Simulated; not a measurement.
# AlH3 (model cell, started as ReO3 type): following an unstable mode, part 3 of 3

Aim: this structure of AlH3 (model cell, started as ReO3 type) is to be tested for unstable modes, and one is followed downhill.

DFT PBEsol, scalar-relativistic, plane waves, PAW.

So far. Step 5 (Energy along the mode, all amplitudes (two of the runs …): The lowest of the steps tried is at 0.32 Å, 8.23 meV/atom below the parent; the bottom of the well need not coincide with a step. Step 7 (The new phase in its own primitive cell): The largest force component left is 0.56 meV/Å and the pressure is -0.004 GPa, within the tolerances set. The cell now holds 8.02 Å³/atom. The relaxed cell has a = 4.344, c = 11.774 Å (conventional setting).

The structure was built from a prototype and need not be the compound's stable phase.

## (8) Modes of the new phase, k-mesh 9×9×9

A relaxed structure may still be a saddle point, so its zone-centre modes are computed. The response to a homogeneous field gives the Born charges and the dielectric tensor, and its change with displacement the Raman tensors.

input.yaml

```yaml
crystal:
  lattice:
    - [2.1720622406, 1.2540407193, 3.9245300301]
    - [-2.1720622406, 1.2540407193, 3.9245300301]
    - [0.0, -2.5080814387, 3.9245300301]
  atoms:
    - { symbol: Al, position: [0.0, 0.0, 0.0] }
    - { symbol: Al, position: [0.5, 0.5, 0.5] }
    - { symbol: H, position: [0.25, 0.9025905845, 0.5974094155] }
    - { symbol: H, position: [0.75, 0.0974094155, 0.4025905845] }
    - { symbol: H, position: [0.4025905845, 0.75, 0.0974094155] }
    - { symbol: H, position: [0.5974094155, 0.25, 0.9025905845] }
    - { symbol: H, position: [0.0974094155, 0.4025905845, 0.75] }
    - { symbol: H, position: [0.9025905845, 0.5974094155, 0.25] }
kpoints:
  mp_grid: { grid: [9, 9, 9] }
hamiltonian:
  xc: pbesol
scf:
  occupations: { method: fixed }
output:
  eigenvalues: true
phonons:
  method: dfpt
  dielectric: true
  rigid_motions: translations
  raman: true
```

Run with:

```bash
$ dft run input.yaml --threads 4 --pin off --max-ram 7168MiB --backend cpu --events-out ev --progress --plain --runs-dir out
```

Numbers of over 12 decimals in the logs are rounded to 6 here.

The log of the run:

```text
[...]
Crystal: 8 atoms, lattice volume = 64.139 Å³
Basis set: ecut = 420 eV, 1249 PW (Γ), exchange–correlation on 64×64×64 points (8 copies of the dense FFT grid, shifted against one another)
Bands: 14, of which v1, the nominal top of the filled ones, is band 6 counted from 1 (5 counted from 0)
Symmetry: 12 space group operations
k-points: 365 of 729 (irreducible under 1 space group operation, time reversal used)
[...]
SCF iter   1: F=—  HF=-1143.012654 eV  |F-HF|=—  |Δ(HF+E_count)|=         —  Δρ=8.16e-3  dr2=2.74e-2  ethr=1.77e-3  ⟨swp⟩=4.6  Hψ=26671  notcnv=0  defer=1865
[...]
SCF iter   6: F=-1143.004994 eV  HF=-1143.004994 eV  |F-HF|=3.12e-11  |Δ(HF+E_count)|=   1.04e-9  Δρ=2.78e-7  dr2=2.88e-11  ethr=1.00e-12  ⟨swp⟩=11.1  Hψ=34841  notcnv=0
SCF 1 converged in 6 iterations: F = -1143.004994 eV  dr2 = 2.88e-11
[...]
NSCF: frozen V_eff on 13 k-points
DFPT response loops at Γ: preconditioner auto → none (the input reference at scf.mixing.eps_inf says where Resta's filter doesn't serve); β = 0.50; Broyden in place of MSR1
── the response to a field inside a basis, on 10×10×10 k-points: an SCF that follows is theirs, and a resumed run solves both again ──
Bands: 7, of which v1, the nominal top of the filled ones, is band 6 counted from 1 (5 counted from 0)
k-points: 110 of 1000
[...]
Eigensolver: Dense (110 Hₖ)
SCF iter   1: F=—  HF=-1143.005185 eV  |F-HF|=—  |Δ(HF+E_count)|=         —  Δρ=2.70e-4  dr2=7.45e-6  ethr=1.00e-1
[...]
SCF iter   4: F=-1143.005197 eV  HF=-1143.005197 eV  |F-HF|=3.87e-12  |Δ(HF+E_count)|=   3.91e-9  Δρ=1.66e-7  dr2=9.04e-12  ethr=3.42e-11
SCF 1 converged in 4 iterations: F = -1143.005197 eV  dr2 = 9.04e-12
[...]
SCF converged after 6 iterations
Free energy (F): -1143.004994 eV
[...]
Internal energy: -1143.004994 eV  (E = F + TS)
E sigma→0 (E₀):  -1143.004994 eV
Fermi energy:    1.511277 eV
[...]
--- Band table (eV; the first three rows and the last of 365) ---
  k-point 0: bands = [... 2 lower, 0.0367, 0.0367, 1.3878, 1.3878, 3.8922, 7.1641, 7.2286, 7.2286, ... 4 higher]
  k-point 1: bands = [... 2 lower, -0.4587, -0.0366, 1.2255, 1.3534, 4.1926, 6.9019, 7.0446, 7.7889, ... 4 higher]
  k-point 2: bands = [... 2 lower, -0.6774, -0.1728, 0.8253, 1.1616, 4.7135, 6.5455, 6.8941, 7.6150, ... 4 higher]
  k-point 364: bands = [... 2 lower, -1.0667, -0.4906, 0.1867, 0.9686, 5.2680, 5.8444, 8.4229, 9.6953, ... 4 higher]
--- Phonons (Γ-DFPT): 4 representative perturbations + reference, on 365 of 729 k-points (Σ response iterations 12) ---
  k mesh reduced under 1 symmetry operation, with k and −k counted as one. Each operation leaves every solved perturbation unchanged. A smaller set is not considered because the run solves the response to a homogeneous field
  ASR residual: 1.299e-4 → 0.000e0 eV/Å²; symmetrization residual: 1.676e-4 eV/Å²
  ASR residual per site (eV/Å²): 4.57e-5 4.57e-5 1.19e-4 1.19e-4 1.19e-4 1.19e-4 1.30e-4 1.30e-4
  Γ frequencies (cm⁻¹): 0.00 0.00 0.00 287.92 287.92 356.99 524.60 544.97 544.97 591.06 591.06 837.68 846.41 896.26 896.26 988.47 1038.77 1038.77 1520.90 1520.90 1673.47 1713.63 1713.63 1936.70
  ε∞ (high-frequency dielectric tensor):
        4.965394    -0.000000    -0.000000
       -0.000000     4.965394    -0.000000
        0.000000    -0.000000     5.171980
  ε⁰ (static dielectric tensor: ions relaxed, cell fixed):
       11.606460     0.000000     0.000000
        0.000000    11.606460    -0.000000
        0.000000    -0.000000    14.439926
  ε⁰ − ε∞ (ionic part):
        6.641067     0.000000     0.000000
        0.000000     6.641067    -0.000000
        0.000000    -0.000000     9.267946
  softest optical mode at Γ: 287.92 cm⁻¹; the repairs (sum rule, projections) moved no ω² at Γ by more than (33.48 cm⁻¹)²
  Born effective charges Z* (e; rows j = field, columns β = displacement):
    site 0:
         2.60618    0.50747    0.00000
        -0.50747    2.60618   -0.00000
        -0.00000   -0.00000    2.81148
    site 1:
         2.60618   -0.50747   -0.00000
         0.50747    2.60618   -0.00000
         0.00000   -0.00000    2.81148
    site 2:
        -0.98251   -0.19708    0.33468
        -0.19708   -0.75494    0.19323
         0.32983    0.19043   -0.93716
    site 3:
        -0.98251   -0.19708    0.33468
        -0.19708   -0.75494    0.19323
         0.32983    0.19043   -0.93716
    site 4:
        -0.98251    0.19708   -0.33468
         0.19708   -0.75494    0.19323
        -0.32983    0.19043   -0.93716
    site 5:
        -0.98251    0.19708   -0.33468
         0.19708   -0.75494    0.19323
        -0.32983    0.19043   -0.93716
    site 6:
        -0.64116    0.00000   -0.00000
        -0.00000   -1.09629   -0.38645
         0.00000   -0.38086   -0.93716
    site 7:
        -0.64116    0.00000   -0.00000
        -0.00000   -1.09629   -0.38645
        -0.00000   -0.38086   -0.93716
  Z* charge neutrality: 2.653e-5 e pre-enforcement
  k-mesh period / interband length: 39.1 Å / 1.73 Å = 22.65 at k = (0.0000, 0.0000, 0.4444), direct gap 4.863 eV — 14 or more, which is no proof of convergence
  Raman tensors (in the event stream and the table raman_tensors.tsv): an entry may err by 3.5e-3 Å², one of the second-order susceptibility by 2.2e-20 pm/V (basis, points and sum rule); their sum over the sites missed zero by 1.332e-15 Å² ahead of its enforcement
  optical modes at Γ without the LO–TO term, one row a degenerate level:
      ω (cm⁻¹)  modes    IR ((D/Å)²/amu)  static Raman (Å⁴/amu)  depolarisation
        287.92      2            11.0050                 0.0000               —
        356.99      1             0.0000                 0.0000               —
        524.60      1            68.2733                 0.0000               —
        544.97      2             0.0000               198.9545           0.750
        591.06      2            40.4589                 0.0000               —
        837.68      1             0.0000              3172.9879           0.000
        846.41      1             0.0000                 0.0000               —
        896.26      2            85.9830                 0.0000               —
        988.47      1             0.0000                 0.0000               —
       1038.77      2             0.0000                32.5544           0.750
       1520.90      2             0.0000               397.6021           0.750
       1673.47      1            85.7728                 0.0000               —
       1713.63      2           128.6728                 0.0000               —
       1936.70      1             0.0000                 0.0000               —
  optical modes at Γ + LO–TO along q̂ = [1.0000, 0.0000, 0.0000]:
      ω (cm⁻¹)  modes    IR ((D/Å)²/amu)  static Raman (Å⁴/amu)  depolarisation
        287.92      1             5.5025                 0.0000               —
        316.86      1             1.2125                 0.0000               —
        356.99      1             0.0000                 0.0000               —
        524.60      1            68.2733                 0.0000               —
        544.97      2             0.0000               198.9545           0.750
        591.06      1            20.2295                 0.0000               —
        650.93      1             5.5543                 0.0000               —
        837.68      1             0.0000              3172.9879           0.000
        846.41      1             0.0000                 0.0000               —
        896.26      1            42.9915                 0.0000               —
        988.47      1             0.0000                 0.0000               —
       1038.77      2             0.0000                32.5544           0.750
       1042.86      1            37.5737                 0.0000               —
       1520.90      2             0.0000               397.6021           0.750
       1673.47      1            85.7728                 0.0000               —
       1713.63      1            64.3364                 0.0000               —
       1857.82      1            88.7194                 0.0000               —
       1936.70      1             0.0000                 0.0000               —
  optical modes at Γ + LO–TO along q̂ = [0.0000, 1.0000, 0.0000]:
      ω (cm⁻¹)  modes    IR ((D/Å)²/amu)  static Raman (Å⁴/amu)  depolarisation
        287.92      1             5.5025                 0.0000               —
        316.86      1             1.2125                 0.0000               —
        356.99      1             0.0000                 0.0000               —
        524.60      1            68.2733                 0.0000               —
        544.97      2             0.0000               198.9545           0.750
        591.06      1            20.2295                 0.0000               —
        650.93      1             5.5543                 0.0000               —
        837.68      1             0.0000              3172.9879           0.000
        846.41      1             0.0000                 0.0000               —
        896.26      1            42.9915                 0.0000               —
        988.47      1             0.0000                 0.0000               —
       1038.77      2             0.0000                32.5544           0.750
       1042.86      1            37.5737                 0.0000               —
       1520.90      2             0.0000               397.6021           0.750
       1673.47      1            85.7728                 0.0000               —
       1713.63      1            64.3364                 0.0000               —
       1857.82      1            88.7194                 0.0000               —
       1936.70      1             0.0000                 0.0000               —
  optical modes at Γ + LO–TO along q̂ = [0.0000, 0.0000, 1.0000]:
      ω (cm⁻¹)  modes    IR ((D/Å)²/amu)  static Raman (Å⁴/amu)  depolarisation
        287.92      2            11.0050                 0.0000               —
        356.99      1             0.0000                 0.0000               —
        544.97      2             0.0000               198.9545           0.750
        591.06      2            40.4589                 0.0000               —
        790.82      1            42.0782                 0.0000               —
        837.68      1             0.0000              3172.9879           0.000
        846.41      1             0.0000                 0.0000               —
        896.26      2            85.9830                 0.0000               —
        988.47      1             0.0000                 0.0000               —
       1038.77      2             0.0000                32.5544           0.750
       1520.90      2             0.0000               397.6021           0.750
       1713.63      2           128.6728                 0.0000               —
       1854.93      1           111.9679                 0.0000               —
       1936.70      1             0.0000                 0.0000               —
```

Elapsed: 90 s, on 4 threads of Arm Neoverse V2, shared host; peak memory 1.3 GiB; 5.8 min of CPU time.

This step gave:

```yaml
sum_rule_residual_before_enforcement: 1.30e-4 eV/Å²
miss_of_the_charge_sum_rule: 2.65e-5 e
point_group: -3m
highest_optical_mode_at_the_zone_centre_no_lo_to_term: 1937 cm⁻¹
lowest_optical_zone_centre_mode: 287.9 cm⁻¹
mean_high_frequency_dielectric_constant: 5.034
largest_born_charge_third_of_the_trace: 2.675 e
mean_static_dielectric_constant: 12.55
top_of_the_zone_centre_spectrum_with_the_field: 1937 cm⁻¹
```

Without the LO-TO term. Patterns of degenerate modes are one choice out of their space. Modes at Γ, with each element's share of the kinetic energy:

```
mode  frequency (cm⁻¹)  symmetry  Al %  H %
   1               0.0  acoustic    90   10
   2               0.0  acoustic    90   10
   3               0.0  acoustic    90   10
   4             287.9        Eu    93    7
   5             287.9        Eu    93    7
   6             357.0       A1u    94    6
   7             524.6       A2u     8   92
   8             545.0        Eg     0  100
   9             545.0        Eg     0  100
  10             591.1        Eu     4   96
  11             591.1        Eu     4   96
  12             837.7       A1g     0  100
  13             846.4       A2g     0  100
  14             896.3        Eu    11   89
  15             896.3        Eu    11   89
  16             988.5       A1u     6   94
  17            1038.8        Eg     0  100
  18            1038.8        Eg     0  100
  19            1520.9        Eg     0  100
  20            1520.9        Eg     0  100
  21            1673.5       A2u     2   98
  22            1713.6        Eu     2   98
  23            1713.6        Eu     2   98
  24            1936.7       A2g     0  100
```

Displacements in mode 5 (287.9 cm⁻¹), the largest set to 1:
```
Al1 -0.13  0.90  0.00
Al2  0.26 -0.88  0.00
H3  -0.30  0.18 -0.33
H4  -0.30  0.18 -0.33
H5  -0.46 -0.54  0.26
H6  -0.46 -0.54  0.26
H7  -1.00 -0.04  0.08
H8  -1.00 -0.04  0.08
```

Displacements in mode 21 (1673.5 cm⁻¹), the largest set to 1:
```
Al1  0.00  0.00 -0.05
Al2  0.00  0.00 -0.05
H3  -0.87 -0.50  0.49
H4  -0.87 -0.50  0.49
H5   0.87 -0.50  0.49
H6   0.87 -0.50  0.49
H7   0.00  1.00  0.49
H8   0.00  1.00  0.49
```

Optical modes at the zone centre, without and with the macroscopic field of the longitudinal modes; each column is sorted by frequency, so a row need not hold one and the same mode. Modes with and without the field, by row:

```
rank among optical modes  no field (cm⁻¹)  q along (1, 0, 0) (cm⁻¹)  q along (0, 0, 1) (cm⁻¹)
                       1            287.9                     287.9                     287.9
                       2            287.9                     316.9                     287.9
                       3              357                       357                       357
                       4            524.6                     524.6                       545
                       5              545                       545                       545
                       6              545                       545                     591.1
                       7            591.1                     591.1                     591.1
                       8            591.1                     650.9                     790.8
                       9            837.7                     837.7                     837.7
                      10            846.4                     846.4                     846.4
                      11            896.3                     896.3                     896.3
                      12            896.3                     988.5                     896.3
                      13            988.5                      1039                     988.5
                      14             1039                      1039                      1039
                      15             1039                      1043                      1039
                      16             1521                      1521                      1521
                      17             1521                      1521                      1521
                      18             1674                      1674                      1714
                      19             1714                      1714                      1714
                      20             1714                      1858                      1855
                      21             1937                      1937                      1937
```

Born charge (rows field, columns displacement) (e), principal values of the symmetric part by kind of site:

```
atom  atoms with these values    low  middle   high   mean
 Al1                        2   2.61    2.61   2.81   2.67
  H3                        6  -1.41   -0.64  -0.62  -0.89
```

In full for H3:

```
-0.98 -0.20  0.33
-0.20 -0.75  0.19
 0.33  0.19 -0.94
```

High-frequency dielectric tensor:

```
4.97 0.00 0.00
0.00 4.97 0.00
0.00 0.00 5.17
```

Static dielectric tensor (ions relaxed, fixed cell):

```
11.61  0.00  0.00
 0.00 11.61  0.00
 0.00  0.00 14.44
```

Transverse modes. Lines of the infrared spectrum (strongest = 100):

```
position (cm⁻¹)  label  relative intensity
            288     Eu                 8.6
            357    A1u                 0.0
            525    A2u                  53
            545     Eg                 0.0
            591     Eu                  31
            838    A1g                 0.0
            846    A2g                 0.0
            896     Eu                  67
            988    A1u                 0.0
           1039     Eg                 0.0
           1521     Eg                 0.0
           1674    A2u                  67
           1714     Eu                 100
           1937    A2g                 0.0
```

Activity x (w_L - w)^4 (n + 1)/w, 532 nm, 300 K; modes without the macroscopic field alone. Lines of the Raman spectrum (strongest = 100):

```
position (cm⁻¹)  label  relative intensity
            288     Eu                 0.0
            357    A1u                 0.0
            525    A2u                 0.0
            545     Eg                  11
            591     Eu                 0.0
            838    A1g                 100
            846    A2g                 0.0
            896     Eu                 0.0
            988    A1u                 0.0
           1039     Eg                 0.8
           1521     Eg                 5.8
           1674    A2u                 0.0
           1714     Eu                 0.0
           1937    A2g                 0.0
```

Before it was imposed, the acoustic sum rule was missed by 1.3e-4 eV/Å² and the charge sum rule by 2.7e-5 e. Small misses are needed for a sound result but don't prove that mesh and cutoff are converged. The lowest optical mode is real, 288 cm⁻¹.

## (9) Results

| Property | Result |
| --- | --- |
| unstable mode of the parent | q = (-0.5, -0.5, -0.5), 315i cm⁻¹ |
| depth at the lowest point sampled | 8.23 meV/atom |
| largest atomic shift at that point | 0.32 Å |
| space group reached (within 0.01 Å) | R-3c |
| energy gained over the parent (first relaxation, on the mesh of the frozen mode) | 40.2 meV/atom |
| volume per atom, phase reached | 8.02 Å³ |
| gap on the k-mesh, phase reached | 2.38 eV |
| lowest optical zone-centre mode, phase reached | 288 cm⁻¹ |
| highest optical mode at the zone centre (no LO-TO term), phase reached | 1937 cm⁻¹ |

**Reading.** Along this mode the structure falls into R-3c, 40.2 meV/atom below the parent. At the parent's cell the well is 8.227 meV/atom deep on the steps tried, with its lowest point at a shift of 0.32 Å. Relaxing atoms and cell changes the gain by +31.97 meV/atom against the lowest step (energies at zero smearing). Most of the total comes from this relaxation. The new phase has no imaginary mode at the zone centre of its cell; other wavevectors were not checked. Of the 4 patterns followed to their end from this parent, this one reaches the lowest energy. Each path keeps the symmetry of its pattern, so a lower phase may lie along a pattern not tried. The starting cell was built on a prototype and not taken from a measurement, so the phase need not exist.

[Logs are printed without paths, hosts, clocks, repeated set-up lines and the standing remarks that a program may print on its own settings, such as how far it seeks lower states.]

[Hosts, paths, dates, database ids (printed as entryN), source tags and the programs' standing remarks are cut or masked in the printed files.]
